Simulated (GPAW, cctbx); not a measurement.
## By hand: from a DFT structure factor to an extinction distance in beta Si3N4

beta Si3N4, P6_3/m (no. 176), a = 7.6845 Å, b = 7.6845 Å, c = 2.9367 Å, α = 90.00°, β = 90.00°, γ = 120.00°.

```
atom  mult.       x       y    z
 Si1      6  0.1744  0.7683  1/4
  N1      6  0.3297  0.0304  1/4
  N2      2     1/3     2/3  1/4
```

The start was typed in with rough parameters and relaxed.

A DFT run (GPAW, PBE, 550 eV, 6×3×3 k-points (along the axes of the calculation cell), Fermi–Dirac width 0.05 eV) gives the static X-ray structure factor of 111 as 11.687 e for the conventional cell; superposed free atoms give 9.638 e. **Problem.** Find the Fourier component V of the crystal potential and the two-beam extinction distance at 120 kV in both cases.

## 1. Geometry

The cell volume is Ω = 150.19 Å³ and d(111) = 2.3332 Å, so g = 1/d = 0.4286 Å⁻¹.

## 2. The nuclei

Electrons feel nuclei as well as electrons, so the nuclear charges are summed with the same phases.

Phase sums Σ exp(2πi h·x), turned so that the total is real and positive: Si -1.258, N +4.976. Then F_Z = 14 × (-1.258) + 7 × (+4.976) = 17.22 e. The electron term has the same sign for this reflection.

## 3. Mott–Bethe

Poisson's equation, term by term, gives V = (e/4πε₀)(F_Z − F)/(πΩg²), with e/4πε₀ = 14.3996 V Å.

The prefactor is 14.3996 × 2.3332²/(π × 150.19) = 0.16614 V per electron. Free atoms: (17.22 − 9.638) × 0.16614 = 1.259 V. Crystal: (17.22 − 11.687) × 0.16614 = 0.919 V. F changes by +21.26 % and V by -27.0 %: the same 2.05 e is measured against F_Z − F = 7.6 e in place of F = 9.6 e.

## 4. Extinction distance

In the two-beam case ξ = 1/(λU) with U = 2γm₀eV/h², that is ξ = 150.41 V Å²/(γλV).

At 120 kV, λ = 0.03349 Å and γ = 1.2348. Free atoms: ξ = 2888 Å. Crystal: ξ = 3958 Å. The thickness fringes go as sin²(πt/ξ), so the two patterns slip by a quarter of a period when t|1/ξ₁ − 1/ξ₀| = 1/4, at t ≈ 267 nm. Thermal motion, absorption and many-beam coupling, left out here, change a real pattern.

## 5. Answer

V(111) is 0.92 V against 1.26 V, and ξ is 3958 against 2888 Å. Limits: static atoms, two beams.

Run times and hardware (Si3N4), on shared hosts:

| program | run | level | atoms | k-mesh | cutoff | hardware | wall time |
| --- | --- | --- | --- | --- | --- | --- | --- |
| GPAW | relaxation | PBE | 14 | 6×3×3 | 900 eV | 4 MPI ranks of Intel Xeon Platinum 8259CL at 2.50GHz (Skylake/Cascade Lake) | 3.9 min |
| GPAW | SCF and density | PBE | 14 | 6×3×3 | 550 eV | 4 MPI ranks of Intel Xeon Platinum 8259CL at 2.50GHz (Skylake/Cascade Lake) | 28 s |
| cctbx | structure factors | – | – | – | – | 1 thread of Intel Xeon Platinum 8259CL at 2.50GHz (Skylake/Cascade Lake) | 0.33 s |

Each time is that of one step. Some steps read the files of earlier runs, which need not all be listed here.

[Outputs are excerpts: Python notices, other lines and further rows are left out; steps that failed or that the build refused (PBEsol, TPSS) are not shown.]

[Logs are printed without paths, hosts, clocks, repeated set-up lines and the standing remarks that a program may print on its own settings, such as how far it seeks lower states.]
